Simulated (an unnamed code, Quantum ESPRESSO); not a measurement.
# STM maps of Y2NS2 MXene, 1 layer, part 5 of 6

Aim: filled- and empty-state images of Y2NS2 MXene, 1 layer in the Tersoff-Hamann picture.

Quantum ESPRESSO 7.5; plane-wave DFT, PBEsol, GBRV ultrasoft pseudopotentials; geometry and cross-check by the unnamed code with PAW datasets.

So far. Step 2 (Relaxation with the unnamed code): The relaxation lowers the energy by 46 meV an atom. Step 4 (Potential by pp.x): The vacuum is flat to 0.1 meV/Å, so its level is well defined. Inside the slab the curve depends on the local part of the pseudopotentials; only the vacuum level has a meaning of its own.

### Step 11. Self-consistent run, with nosym = True, mixing_beta = 0.1 and electron_maxstep = 100

A sensitivity test on the input.

Level of this step: plane-wave DFT, PBEsol, GBRV ultrasoft pseudopotentials (Quantum ESPRESSO 7.5).

scf.w0.in reads:

```
&control
  prefix = 'scf.w0'
  outdir = './out'
  pseudo_dir = './pseudo'
  calculation = 'scf'
  tprnfor = .true.
/
&system
  ibrav = 0
  nat = 5
  ntyp = 3
  ecutwfc = 40
  ecutrho = 200
  occupations = 'smearing'
  smearing = 'gaussian'
  degauss = 0.01
  nosym = .true.
  nspin = 2
  starting_magnetization(2) = 0.17
/
&electrons
  conv_thr = 1e-07
  mixing_beta = 0.1
  electron_maxstep = 100
  mixing_mode = 'local-TF'
/
ATOMIC_SPECIES
  S   32.0600  s_pbesol_v1.4.uspp.F.UPF
  Y   88.9058  y_pbesol_v1.4.uspp.F.UPF
  N   14.0070  n_pbesol_v1.2.uspp.F.UPF
CELL_PARAMETERS angstrom
  3.40626000000301 0.00000000000000 0.00000000000000
  -1.70313000000151 2.94990769189739 0.00000000000000
  0.00000000000000 0.00000000000000 22.56105542700000
ATOMIC_POSITIONS crystal
  S   0.333333333333 0.666666666667 0.356431385709
  Y   0.666666666667 0.333333333333 0.436550006921
  N   -0.000000000000 -0.000000000000 0.500000000000
  Y   0.333333333333 0.666666666667 0.563449993079
  S   0.666666666667 0.333333333333 0.643568614291
K_POINTS automatic
  12 12 1 0 0 0
```

Launch:

```console
OMP_NUM_THREADS=1 mpirun -n 4 pw.x -nk 4 -in scf.w0.in > scf.w0.out
```

The program printed:

```text
[banner, memory and clock lines left out]
Program PWSCF v.7.5 starts
[citation notice left out]

[...]
bravais-lattice index     =            0
     lattice parameter (alat)  =       6.4369  a.u.
     unit-cell volume          =    1529.8267 (a.u.)^3
     number of atoms/cell      =            5
     number of atomic types    =            3
     number of electrons       =        39.00
     number of Kohn-Sham states=           24
     kinetic-energy cutoff     =      40.0000  Ry
     charge density cutoff     =     200.0000  Ry
     scf convergence threshold =      1.0E-07
     mixing beta               =       0.1000
     number of iterations used =            8  local-TF  mixing
     Exchange-correlation= SLA  PW   PSX  PSC
                           (   1   4  10   8   0   0   0)

[...]
PseudoPot. # 1 for S  read from file:
     ./pseudo/s_pbesol_v1.4.uspp.F.UPF
     Pseudo is Ultrasoft + core correction, Zval =  6.0
     Generated by new atomic code, or converted to UPF format
     Using radial grid of  907 points,  6 beta functions with:
                l(1) =   0
                l(2) =   0
                l(3) =   1
                l(4) =   1
                l(5) =   2
                l(6) =   2
     Q(r) pseudized with  8 coefficients,  rinner =    1.300   1.300   1.300
                                                       1.300   1.300

     PseudoPot. # 2 for Y  read from file:
     ./pseudo/y_pbesol_v1.4.uspp.F.UPF
     Pseudo is Ultrasoft + core correction, Zval = 11.0
     Generated by new atomic code, or converted to UPF format
     Using radial grid of  885 points,  6 beta functions with:
                l(1) =   0
                l(2) =   0
                l(3) =   1
                l(4) =   1
                l(5) =   2
                l(6) =   2
     Q(r) pseudized with  8 coefficients,  rinner =    1.200   1.200   1.200
                                                       1.200   1.200

     PseudoPot. # 3 for N  read from file:
     ./pseudo/n_pbesol_v1.2.uspp.F.UPF
     Pseudo is Ultrasoft + core correction, Zval =  5.0
     Generated by new atomic code, or converted to UPF format
     Using radial grid of  729 points,  4 beta functions with:
                l(1) =   0
                l(2) =   0
                l(3) =   1
                l(4) =   1
     Q(r) pseudized with  8 coefficients,  rinner =    0.900   0.900   0.900

     atomic species   valence    mass     pseudopotential
     S                 6.00    32.06000     S ( 1.00)
     Y                11.00    88.90580     Y ( 1.00)
     N                 5.00    14.00700     N ( 1.00)

     Starting magnetic structure
     atomic species   magnetization
     S               0.000
     Y               0.170
     N               0.000

     No symmetry found

[...]
number of k points=    74  Gaussian smearing, width (Ry)=  0.0100
[...]
Dense  grid:    73217 G-vectors     FFT dimensions: (  30,  30, 192)

     Smooth grid:    52197 G-vectors     FFT dimensions: (  25,  25, 180)

     Generating pointlists ...
     new r_m :   0.3235 (alat units)  2.0822 (a.u.) for type    1
     new r_m :   0.2946 (alat units)  1.8961 (a.u.) for type    2
     new r_m :   0.2946 (alat units)  1.8961 (a.u.) for type    3

     Initial potential from superposition of free atoms

     starting charge      38.9917, renormalised to      39.0000

     negative rho (up, down):  1.902E-04 1.314E-04
     Starting wfcs are   38 randomized atomic wfcs

     Self-consistent Calculation

     iteration #  1     ecut=    40.00 Ry     beta= 0.10
     Davidson diagonalization with overlap
     ethr =  1.00E-02,  avg # of iterations =  2.0

     negative rho (up, down):  7.803E-05 3.898E-05

     total energy              =    -253.99630625 Ry
     estimated scf accuracy    <       0.99410962 Ry

     total magnetization       =     0.33 Bohr mag/cell
     absolute magnetization    =     0.52 Bohr mag/cell

     iteration #  2     ecut=    40.00 Ry     beta= 0.10
[...]
negative rho (up, down):  4.162E-07 1.043E-07

[...]
total energy              =    -253.82059056 Ry
     estimated scf accuracy    <       0.81178611 Ry

     total magnetization       =     0.31 Bohr mag/cell
     absolute magnetization    =     0.50 Bohr mag/cell

     iteration #  3     ecut=    40.00 Ry     beta= 0.10
[...]
negative rho (up, down):  6.476E-08 1.103E-08

[...]
total energy              =    -253.92305667 Ry
     estimated scf accuracy    <       0.11256274 Ry

     total magnetization       =     0.19 Bohr mag/cell
     absolute magnetization    =     0.32 Bohr mag/cell

     iteration #  4     ecut=    40.00 Ry     beta= 0.10
[...]
total energy              =    -253.91895699 Ry
     estimated scf accuracy    <       0.10430958 Ry

     total magnetization       =     0.17 Bohr mag/cell
     absolute magnetization    =     0.30 Bohr mag/cell

     iteration #  5     ecut=    40.00 Ry     beta= 0.10
[...]
total energy              =    -253.91091756 Ry
     estimated scf accuracy    <       0.06867731 Ry

     total magnetization       =     0.07 Bohr mag/cell
     absolute magnetization    =     0.15 Bohr mag/cell

     iteration #  6     ecut=    40.00 Ry     beta= 0.10
[...]
total energy              =    -253.91949024 Ry
     estimated scf accuracy    <       0.01549051 Ry

     total magnetization       =     0.02 Bohr mag/cell
     absolute magnetization    =     0.07 Bohr mag/cell

[...]
iteration # 23     ecut=    40.00 Ry     beta= 0.10
[...]
negative rho (up, down):  1.748E-04 1.698E-04

[...]
total energy              =    -253.91634560 Ry
     estimated scf accuracy    <       0.00000036 Ry

     total magnetization       =    -0.00 Bohr mag/cell
     absolute magnetization    =     0.00 Bohr mag/cell

     iteration # 24     ecut=    40.00 Ry     beta= 0.10
[...]
negative rho (up, down):  1.712E-04 1.666E-04

[...]
total energy              =    -253.91634548 Ry
     estimated scf accuracy    <       0.00000162 Ry

     total magnetization       =    -0.00 Bohr mag/cell
     absolute magnetization    =     0.00 Bohr mag/cell

     iteration # 25     ecut=    40.00 Ry     beta= 0.10
[...]
negative rho (up, down):  1.711E-04 1.669E-04

[...]
total energy              =    -253.91634561 Ry
     estimated scf accuracy    <       0.00000016 Ry

     total magnetization       =    -0.00 Bohr mag/cell
     absolute magnetization    =     0.00 Bohr mag/cell

     iteration # 26     ecut=    40.00 Ry     beta= 0.10
[...]
negative rho (up, down):  1.703E-04 1.703E-04

     Magnetic moment per site  (integrated on atomic sphere of radius R)
     atom   1 (R=0.323)  charge=  4.6933  magn= -0.0001
     atom   2 (R=0.295)  charge=  7.7625  magn= -0.0000
     atom   3 (R=0.295)  charge=  5.2131  magn=  0.0000
     atom   4 (R=0.295)  charge=  7.7625  magn= -0.0000
     atom   5 (R=0.323)  charge=  4.6933  magn= -0.0001

[...]
End of self-consistent calculation

     Number of k-points >= 100: set verbosity='high' to print the bands.

     the Fermi energy is    -0.3559 ev

!    total energy              =    -253.91634566 Ry
     estimated scf accuracy    <       0.00000002 Ry
     smearing contrib. (-TS)   =      -0.00202413 Ry
     internal energy E=F+TS    =    -253.91432153 Ry

     The total energy is F=E-TS. E is the sum of the following terms:
     one-electron contribution =   -1716.67609736 Ry
     hartree contribution      =     862.75726044 Ry
     xc contribution           =     -76.69221048 Ry
     ewald contribution        =     676.69672587 Ry

     total magnetization       =    -0.00 Bohr mag/cell
     absolute magnetization    =     0.00 Bohr mag/cell

     convergence has been achieved in  26 iterations

     negative rho (up, down):  1.703E-04 1.703E-04

     Forces acting on atoms (cartesian axes, Ry/au):

     atom    1 type  1   force =    -0.00000023    0.00000009    0.00955080
     atom    2 type  2   force =     0.00000005    0.00000029    0.00358289
     atom    3 type  3   force =    -0.00000006    0.00000001    0.00000901
     atom    4 type  2   force =     0.00000051   -0.00000044   -0.00360673
     atom    5 type  1   force =    -0.00000027    0.00000005   -0.00953597

     Total force =     0.014422     Total SCF correction =     0.000150

[...]
```

Hardware: 4 MPI ranks of Arm Neoverse V2, shared host.

Beside the run it was changed from:

```tsv
quantity	this run	unchanged run	difference
free energy (eV)	-3454.708	-3454.708	-5.4e-7
SCF iterations	26	17
```

The free energy moves by -0.00011 meV an atom.

(Part 5 of 6 ends here.)

[Logs are printed without paths, hosts, clocks, repeated set-up lines and the standing remarks that a program may print on its own settings, such as how far it seeks lower states.]

[Hosts, paths, dates, database ids (printed as entryN), source tags and the programs' standing remarks are cut or masked in the printed files.]

[Maps of the electrostatic potential energy from the unnamed code leave out the sawtooth potential of an applied field or a dipole correction, so their vacuum need not be flat; planar profiles and work functions include it.]
